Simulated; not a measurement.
# What other settings do to the phonons of (YN)2(CdO)2 [001] superlattice, started as rocksalt type

Wanted: the effect of changed and faulty phonon settings on (YN)2(CdO)2 [001] superlattice, started as rocksalt type.

Method: DFT PBEsol, scalar-relativistic, plane waves, PAW.

The structure was built from a prototype and need not be the compound's stable phase.

### Step 1. Starting point

Symmetry: P4/nmm, No. 129, tetragonal system. The conventional cell has a = 3.443 Å, b = 3.443 Å, c = 9.187 Å, α = 90.00°, β = 90.00°, γ = 90.00°. Nearest to Cd lie 5 O at 2.24 to 2.44 Å and 1 N at 2.30 Å. Nearest to N lie 1 Cd at 2.30 Å and 5 Y at 2.37 to 2.44 Å. O has 5 Cd at 2.24 to 2.44 Å and 1 Y at 2.28 Å nearest. Y has 1 O at 2.28 Å and 5 N at 2.37 to 2.44 Å nearest. Farther neighbours and most contacts between anions are not listed.

Structure file:

```cif
data_structure
_symmetry_space_group_name_H-M 'P4/nmm:1'
_symmetry_Int_Tables_number 129
_cell_length_a 3.4427
_cell_length_b 3.4427
_cell_length_c 9.1868
_cell_angle_alpha 90.000
_cell_angle_beta 90.000
_cell_angle_gamma 90.000
_cell_volume 108.88
loop_
_atom_site_label
_atom_site_type_symbol
_atom_site_symmetry_multiplicity
_atom_site_Wyckoff_symbol
_atom_site_fract_x
_atom_site_fract_y
_atom_site_fract_z
_atom_site_occupancy
Cd1 Cd 2 c 0.50000 0.00000 0.37443 1
N1 N 2 c 0.00000 0.50000 0.87647 1
O1 O 2 c 0.00000 0.50000 0.38227 1
Y1 Y 2 c 0.50000 0.00000 0.86603 1
```

### Step 2. Modes at Γ

The cell comes from relaxations at this level that are not shown. The zone centre is the only wavevector solved here; it holds the modes that light can see, as far as symmetry allows. The response to a homogeneous field gives the Born charges and the dielectric tensor, and its change with displacement the Raman tensors.

Contents of input.yaml:

```yaml
crystal:
  lattice:
    - [2.434360346, 2.434360346, 0.0]
    - [-2.434360346, 2.434360346, 0.0]
    - [0.0, 0.0, 9.1867907653]
  atoms:
    - { symbol: Cd, position: [0.0, 0.0, 0.4994300625] }
    - { symbol: Cd, position: [0.5, 0.5, 0.7505699375] }
    - { symbol: "N", position: [0.5, 0.5, 0.0014708715] }
    - { symbol: "N", position: [0.0, 0.0, 0.2485291285] }
    - { symbol: O, position: [0.5, 0.5, 0.5072742321] }
    - { symbol: O, position: [0.0, 0.0, 0.7427257679] }
    - { symbol: "Y", position: [0.0, 0.0, -0.0089702047] }
    - { symbol: "Y", position: [0.5, 0.5, 0.2589702047] }
kpoints:
  mp_grid: { grid: [8, 8, 4] }
hamiltonian:
  xc: pbesol
scf:
  occupations: { method: fixed }
output:
  eigenvalues: true
phonons:
  method: dfpt
  dielectric: true
  rigid_motions: translations
  raman: true
```

The run is started by

```
dft run input.yaml --threads 8 --pin off --max-ram 14336MiB --backend cpu --events-out ev --progress --plain --runs-dir out
```

Numbers of over 12 decimals in the logs are rounded to 6 here.

Output:

```text
Engine: dft, x86_64-unknown-linux-gnu
Pseudopotentials: kind: paw
Pseudopotential: Cd, paw, valence charge 20, recommended cutoff 420 eV (normal), Cd.paw
Pseudopotential: N, paw, valence charge 5, recommended cutoff 420 eV (normal), N.paw
Pseudopotential: O, paw, valence charge 6, recommended cutoff 420 eV (normal), O.paw
Pseudopotential: Y, paw, valence charge 11, recommended cutoff 420 eV (normal), Y.paw
Functional definition: PBEsol
  exchange = pbesol_x
  correlation = pbesol_c
Crystal: 8 atoms, lattice volume = 108.884 Å³
Basis set: ecut = 420 eV, 2123 PW (Γ), exchange–correlation on 48×48×128 points (8 copies of the dense FFT grid, shifted against one another)
Bands: 51, of which v1, the nominal top of the filled ones, is band 42 counted from 1 (41 counted from 0)
Symmetry: 16 space group operations
k-points: 78 of 256 (irreducible under 2 space group operations, time reversal used)
Non-local potential: Cd, projectors of the file, l = 0: 3, l = 1: 2, l = 2: 2, l = 3: 1
Non-local potential: N, projectors of the file, l = 0: 2, l = 1: 2, l = 2: 1
Non-local potential: O, projectors of the file, l = 0: 2, l = 1: 2, l = 2: 1
Non-local potential: Y, projectors of the file, l = 0: 3, l = 1: 2, l = 2: 2, l = 3: 1
PAW form: soft (Blöchl's): semilocal exchange-correlation on the pseudo side does not see the compensation charge
PAW frozen core: Cd, regenerated for the run's functional, and the local potential with it (the file was generated under x = pbe(κ = 0.804, μ = 0.219515), c = pbe(β = 0.066725))
PAW frozen core: N, regenerated for the run's functional, and the local potential with it (the file was generated under x = pbe(κ = 0.804, μ = 0.219515), c = pbe(β = 0.066725))
PAW frozen core: O, regenerated for the run's functional, and the local potential with it (the file was generated under x = pbe(κ = 0.804, μ = 0.219515), c = pbe(β = 0.066725))
PAW frozen core: Y, regenerated for the run's functional, and the local potential with it (the file was generated under x = pbe(κ = 0.804, μ = 0.219515), c = pbe(β = 0.066725))
PAW one-centre angular grid: Cd, 590 points (default); XC on 64 Gauss nodes
PAW one-centre angular grid: N, 110 points (default); XC on 64 Gauss nodes
PAW one-centre angular grid: O, 110 points (default); XC on 64 Gauss nodes
PAW one-centre angular grid: Y, 590 points (default); XC on 64 Gauss nodes
Initial density: superposition of atomic densities (neutral atoms: chi_scale 0, normalization atom), corrected by the library's trained network
Initial wavefunctions: pseudopotential atomic-orbital guess
Functional: x = pbesol(κ = 0.804, μ = 0.123457), c = pbesol(β = 0.046)
SCF iter   1: F=—  HF=-25843.925143 eV  |F-HF|=—  |Δ(HF+E_count)|=         —  Δρ=1.47e-2  dr2=2.29e-1  ethr=1.77e-3  ⟨swp⟩=4.9  Hψ=11822  notcnv=0  defer=533
preconditioner: auto → Resta (q_TF=auto, 2.613 Å⁻¹)  ε∞=5.3  [insulator: Δε(μ)=0.552 eV  Ē_g=13.758 eV  n_scr=30 (ndim 8)  ℏωp=28.5 eV  f_vac=0.000  ε∞_Penn≈5.3]
SCF iter   2: F=—  HF=-25843.872515 eV  |F-HF|=—  |Δ(HF+E_count)|=   5.26e-2  Δρ=3.37e-3  dr2=7.93e-3  ethr=2.72e-4  ⟨swp⟩=2.0  Hψ=6769  notcnv=0  defer=542
SCF iter   3: F=—  HF=-25843.870927 eV  |F-HF|=—  |Δ(HF+E_count)|=   1.59e-3  Δρ=1.29e-3  dr2=1.58e-3  ethr=9.45e-6  ⟨swp⟩=2.0  Hψ=5886  notcnv=0  defer=546
SCF iter   4: F=—  HF=-25843.870713 eV  |F-HF|=—  |Δ(HF+E_count)|=   2.14e-4  Δρ=6.01e-4  dr2=3.80e-4  ethr=1.88e-6  ⟨swp⟩=2.1  Hψ=4836  notcnv=0  defer=509
SCF iter   5: F=—  HF=-25843.870658 eV  |F-HF|=—  |Δ(HF+E_count)|=   5.41e-5  Δρ=1.87e-4  dr2=3.85e-5  ethr=4.53e-7  ⟨swp⟩=2.0  Hψ=5610  notcnv=0  defer=280
SCF iter   6: F=—  HF=-25843.870654 eV  |F-HF|=—  |Δ(HF+E_count)|=   4.11e-6  Δρ=5.93e-5  dr2=2.68e-6  ethr=4.59e-8  ⟨swp⟩=2.0  Hψ=4585  notcnv=0  defer=249
SCF iter   7: F=—  HF=-25843.870657 eV  |F-HF|=—  |Δ(HF+E_count)|=   2.43e-6  Δρ=9.41e-6  dr2=6.40e-8  ethr=3.19e-9  ⟨swp⟩=2.0  Hψ=4890  notcnv=0  defer=248
SCF iter   8: F=—  HF=-25843.870657 eV  |F-HF|=—  |Δ(HF+E_count)|=   6.16e-8  Δρ=1.48e-6  dr2=1.69e-9  ethr=7.62e-11  ⟨swp⟩=2.2  Hψ=5550  notcnv=0  defer=248
SCF iter   9: F=-25843.870657 eV  HF=-25843.870657 eV  |F-HF|=1.82e-11  |Δ(HF+E_count)|=   1.07e-9  Δρ=3.18e-7  dr2=9.35e-11  ethr=1.00e-12  ⟨swp⟩=11.2  Hψ=23529  notcnv=0
SCF 1 converged in 9 iterations: F = -25843.870657 eV  dr2 = 9.35e-11
  greatest PAW one-centre occupation: 1.000 electrons in one spin orbital (limit 2), on the Cd atom at site 1 (counted from 0), in its partial waves of l = 0
DFPT response loops at Γ: preconditioner auto → Resta (q_TF=auto, 2.613 Å⁻¹)  ε∞=9.2 (no band partly filled); β = 1.00, the filter's whole step (`scf.mixing.beta` (0.50) is not read by the response loops at its default; to damp them type it under 1.00, their step now; it binds the ground state too); Broyden in place of MSR1
── the response to a field inside a basis, on 18×18×8 k-points: an SCF that follows is theirs, and a resumed run solves both again ──
Bands: 43, of which v1, the nominal top of the filled ones, is band 42 counted from 1 (41 counted from 0)
k-points: 180
Initial density: handed on by an earlier stage of this run
Initial wavefunctions: pseudopotential atomic-orbital guess (no wavefunctions were taken with the density)
Eigensolver: Dense (180 Hₖ)
SCF iter   1: F=—  HF=-25843.655684 eV  |F-HF|=—  |Δ(HF+E_count)|=         —  Δρ=6.27e-4  dr2=1.21e-4  ethr=1.00e-1
preconditioner: auto → Resta (q_TF=auto, 2.613 Å⁻¹)  ε∞=7.0  [insulator: Δε(μ)=0.758 eV  Ē_g=11.640 eV  n_scr=30 (ndim 8)  ℏωp=28.5 eV  f_vac=0.000  ε∞_Penn≈7.0]
SCF iter   2: F=—  HF=-25843.655710 eV  |F-HF|=—  |Δ(HF+E_count)|=   2.62e-5  Δρ=3.13e-4  dr2=3.17e-5  ethr=1.44e-7
SCF iter   3: F=—  HF=-25843.655729 eV  |F-HF|=—  |Δ(HF+E_count)|=   1.88e-5  Δρ=1.20e-4  dr2=7.60e-6  ethr=3.77e-8
SCF iter   4: F=—  HF=-25843.655731 eV  |F-HF|=—  |Δ(HF+E_count)|=   1.42e-6  Δρ=3.37e-5  dr2=1.17e-6  ethr=9.05e-9
SCF iter   5: F=—  HF=-25843.655731 eV  |F-HF|=—  |Δ(HF+E_count)|=   8.90e-8  Δρ=1.09e-5  dr2=8.18e-8  ethr=1.39e-9
SCF iter   6: F=—  HF=-25843.655731 eV  |F-HF|=—  |Δ(HF+E_count)|=   3.75e-8  Δρ=4.88e-6  dr2=2.47e-8  ethr=9.73e-11
SCF iter   7: F=—  HF=-25843.655731 eV  |F-HF|=—  |Δ(HF+E_count)|=   3.86e-9  Δρ=1.04e-6  dr2=6.62e-10  ethr=2.94e-11
SCF iter   8: F=-25843.655731 eV  HF=-25843.655731 eV  |F-HF|=0.00e0  |Δ(HF+E_count)|=  4.80e-10  Δρ=1.30e-7  dr2=1.49e-11  ethr=1.00e-12
SCF 1 converged in 8 iterations: F = -25843.655731 eV  dr2 = 1.49e-11
  greatest PAW one-centre occupation: 1.000 electrons in one spin orbital (limit 2), on the Cd atom at site 0 (counted from 0), in its partial waves of l = 0
[...]
Γ frequencies (cm⁻¹): 0.00 0.00 0.00 86.54 86.54 91.47 91.47 136.72 136.72 170.36 179.25 179.25 187.23 211.57 235.76 235.76 269.46 269.46 288.39 288.39 354.54 484.01 536.44 538.15
  ε∞ (high-frequency dielectric tensor):
        7.835648     0.000000     0.000000
        0.000000     7.835648     0.000000
        0.000000     0.000000     7.435973
  ε⁰ (static dielectric tensor: ions relaxed, cell fixed):
       48.630522     0.000000     0.000000
        0.000000    48.630522    -0.000000
        0.000000    -0.000000    18.730734
  ε⁰ − ε∞ (ionic part):
       40.794874     0.000000     0.000000
        0.000000    40.794874    -0.000000
        0.000000    -0.000000    11.294761
  softest optical mode at Γ: 86.54 cm⁻¹; the repairs (sum rule, projections) moved no ω² at Γ by more than (3.17 cm⁻¹)²
  Born effective charges Z* (e; rows j = field, columns β = displacement):
    site 0:
         2.34219    0.00000    0.00000
         0.00000    2.34219   -0.00000
         0.00000   -0.00000    2.73294
    site 1:
         2.34219    0.00000    0.00000
         0.00000    2.34219    0.00000
         0.00000   -0.00000    2.73294
    site 2:
        -3.87696   -0.00000   -0.00000
        -0.00000   -3.87696    0.00000
         0.00000   -0.00000   -2.99119
    site 3:
        -3.87696    0.00000    0.00000
         0.00000   -3.87696    0.00000
         0.00000   -0.00000   -2.99119
    site 4:
        -2.55999   -0.00000    0.00000
        -0.00000   -2.55999    0.00000
        -0.00000    0.00000   -3.41965
    site 5:
        -2.55999   -0.00000    0.00000
        -0.00000   -2.55999   -0.00000
         0.00000   -0.00000   -3.41965
    site 6:
         4.09476    0.00000   -0.00000
         0.00000    4.09476   -0.00000
         0.00000   -0.00000    3.67791
    site 7:
         4.09476    0.00000    0.00000
         0.00000    4.09476    0.00000
         0.00000   -0.00000    3.67791
  Z* charge neutrality: 1.819e-2 e pre-enforcement
  solved inside a basis spanned on kpoints, on 18×18×8 k-points transformed towards the longest dipole, which do not settle them: ε∞ is read to err by 7.5e-2, Z* by 9.0e-2 e (field_mesh: kpoints solves on kpoints); Z* is corrected for what the basis lacks
  Raman tensors (in the event stream and the table raman_tensors.tsv): an entry may err by 3.0e-1 Å², one of the second-order susceptibility by 1.9e-17 pm/V (basis, points and sum rule); their sum over the sites missed zero by 8.882e-16 Å² ahead of its enforcement
  optical modes at Γ without the LO–TO term, one row a degenerate level:
      ω (cm⁻¹)  modes    IR ((D/Å)²/amu)  static Raman (Å⁴/amu)  depolarisation
         86.54      2             0.0000                 0.1492           0.750
         91.47      2             0.0900                 0.0000               —
        136.72      2             0.0000                 2.7809           0.750
        170.36      1             0.0000                25.8613           0.010
        179.25      2           113.5102                 0.0000               —
        187.23      1             0.0498                 0.0000               —
        211.57      1             0.0000                 2.1693           0.167
        235.76      2             0.0000                70.5086           0.750
        269.46      2            45.1369                 0.0000               —
        288.39      2             0.0000               110.0842           0.750
        354.54      1            71.5840                 0.0000               —
        484.01      1             0.0000               233.7641           0.143
        536.44      1             0.0000               917.2824           0.547
        538.15      1             1.6520                 0.0000               —
  optical modes at Γ + LO–TO along q̂ = [1.0000, 0.0000, 0.0000]:
      ω (cm⁻¹)  modes    IR ((D/Å)²/amu)  static Raman (Å⁴/amu)  depolarisation
         86.54      2             0.0000                 0.1492           0.750
         91.47      1             0.0450                 0.0000               —
         91.55      1             0.0007                 0.0000               —
        136.72      2             0.0000                 2.7809           0.750
        170.36      1             0.0000                25.8613           0.010
        179.25      1            56.7551                 0.0000               —
        187.23      1             0.0498                 0.0000               —
        211.57      1             0.0000                 2.1693           0.167
        235.76      2             0.0000                70.5086           0.750
        243.46      1             0.7847                 0.0000               —
        269.46      1            22.5685                 0.0000               —
        288.39      2             0.0000               110.0842           0.750
        354.54      1            71.5840                 0.0000               —
        484.01      1             0.0000               233.7641           0.143
        493.83      1            78.5832                 0.0000               —
        536.44      1             0.0000               917.2824           0.547
        538.15      1             1.6520                 0.0000               —
  optical modes at Γ + LO–TO along q̂ = [0.0000, 1.0000, 0.0000]:
      ω (cm⁻¹)  modes    IR ((D/Å)²/amu)  static Raman (Å⁴/amu)  depolarisation
         86.54      2             0.0000                 0.1492           0.750
         91.47      1             0.0450                 0.0000               —
         91.55      1             0.0007                 0.0000               —
        136.72      2             0.0000                 2.7809           0.750
        170.36      1             0.0000                25.8613           0.010
        179.25      1            56.7551                 0.0000               —
        187.23      1             0.0498                 0.0000               —
        211.57      1             0.0000                 2.1693           0.167
        235.76      2             0.0000                70.5086           0.750
        243.46      1             0.7847                 0.0000               —
        269.46      1            22.5685                 0.0000               —
        288.39      2             0.0000               110.0842           0.750
        354.54      1            71.5840                 0.0000               —
        484.01      1             0.0000               233.7641           0.143
        493.83      1            78.5832                 0.0000               —
        536.44      1             0.0000               917.2824           0.547
        538.15      1             1.6520                 0.0000               —
  optical modes at Γ + LO–TO along q̂ = [0.0000, 0.0000, 1.0000]:
      ω (cm⁻¹)  modes    IR ((D/Å)²/amu)  static Raman (Å⁴/amu)  depolarisation
         86.54      2             0.0000                 0.1492           0.750
         91.47      2             0.0900                 0.0000               —
        136.72      2             0.0000                 2.7809           0.750
        170.36      1             0.0000                25.8613           0.010
        179.25      2           113.5102                 0.0000               —
        187.34      1             0.0052                 0.0000               —
        211.57      1             0.0000                 2.1693           0.167
        235.76      2             0.0000                70.5086           0.750
        269.46      2            45.1369                 0.0000               —
        288.39      2             0.0000               110.0842           0.750
        484.01      1             0.0000               233.7641           0.143
        523.20      1            14.6572                 0.0000               —
        536.44      1             0.0000               917.2824           0.547
        578.42      1            58.6234                 0.0000               —
[key lines of the parts left out:]
SCF converged after 9 iterations
Free energy (F): -25843.870657 eV
Fermi energy:    12.700413 eV
```

It took 6.3 min on 8 threads of AMD EPYC 9R45, shared host; peak memory 4.3 GiB.

The column dr2 measures how far the density is from self-consistency, as an energy; F and HF (Harris–Foulkes) agree once it is small.

Numbers from this step:

```
gap on the k-mesh                                       : 0.7107 eV
volume per atom                                         : 13.61 Å³
sum-rule residual before enforcement                    : 2.60e-4 eV/Å²
miss of the charge sum rule                             : 0.01819 e
estimated error of the dielectric tensor                : 0.07537
estimated error of the Born charges                     : 0.09004 e
point group                                             : 4/mmm
highest optical mode at the zone centre (no LO-TO term) : 538.1 cm⁻¹
lowest optical zone-centre mode                         : 86.54 cm⁻¹
mean high-frequency dielectric constant                 : 7.702
largest Born charge (third of the trace)                : 3.956 e
mean static dielectric constant                         : 38.66
top of the zone-centre spectrum with the field          : 578.4 cm⁻¹
```

Without the LO-TO term. Patterns of degenerate modes are one choice out of their space. The modes at Γ (shares of kinetic energy by element, %):

```
mode  frequency (cm⁻¹)  symmetry  Cd %  N %  O %  Y %
   1               0.0  acoustic    49    6    7   38
   2               0.0  acoustic    49    6    7   38
   3               0.0  acoustic    49    6    7   38
   4              86.5        Eg    92    0    2    5
   5              86.5        Eg    92    0    2    5
   6              91.5        Eu    46    3    0   52
   7              91.5        Eu    46    3    0   52
   8             136.7        Eg     5    0    0   95
   9             136.7        Eg     5    0    0   95
  10             170.4       A1g    98    1    0    0
  11             179.2        Eu     6   15   73    6
  12             179.2        Eu     6   15   73    6
  13             187.2       A2u    45    3    0   52
  14             211.6       A1g     0    2    3   95
  15             235.8        Eg     2   44   54    0
  16             235.8        Eg     2   44   54    0
  17             269.5        Eu     0   76   20    4
  18             269.5        Eu     0   76   20    4
  19             288.4        Eg     0   56   44    0
  20             288.4        Eg     0   56   44    0
  21             354.5       A2u     6   28   60    7
  22             484.0       A1g     1   25   73    1
  23             536.4       A1g     1   72   23    5
  24             538.1       A2u     1   64   33    3
```

Displacements in mode 5 (86.5 cm⁻¹), the largest set to 1:
```
Cd1  0.93 -1.00  0.00
Cd2 -0.93  1.00  0.00
N3  -0.13  0.13  0.00
N4   0.13 -0.13  0.00
O5   0.36 -0.39  0.00
O6  -0.36  0.39  0.00
Y7  -0.25  0.27  0.00
Y8   0.25 -0.27  0.00
```

Displacements in mode 10 (170.4 cm⁻¹), the largest set to 1:
```
Cd1  0.00  0.00 -1.00
Cd2  0.00  0.00  1.00
N3   0.00  0.00  0.32
N4   0.00  0.00 -0.32
O5   0.00  0.00  0.15
O6   0.00  0.00 -0.15
Y7   0.00  0.00  0.00
Y8   0.00  0.00  0.00
```

Before it was imposed, the acoustic sum rule was missed by 2.6e-4 eV/Å² and the charge sum rule by 0.018 e. Small misses are needed for a sound result but don't prove that mesh and cutoff are converged. The lowest optical mode is real, 86.5 cm⁻¹.

The log warns of the k mesh: “the force constants stand on the 8×8×4 k-mesh, whose period is 10.84 times the interband length at k = (0.0000, 0.0000, 0.0000), direct gap 0.733 eV, under 14: take them and everything formed from them as unconverged”.

(Continued in part 2 of 2.)

[Logs are printed without paths, hosts, clocks, repeated set-up lines and the standing remarks that a program may print on its own settings, such as how far it seeks lower states.]

[Hosts, paths, dates, database ids (printed as entryN), source tags and the programs' standing remarks are cut or masked in the printed files.]
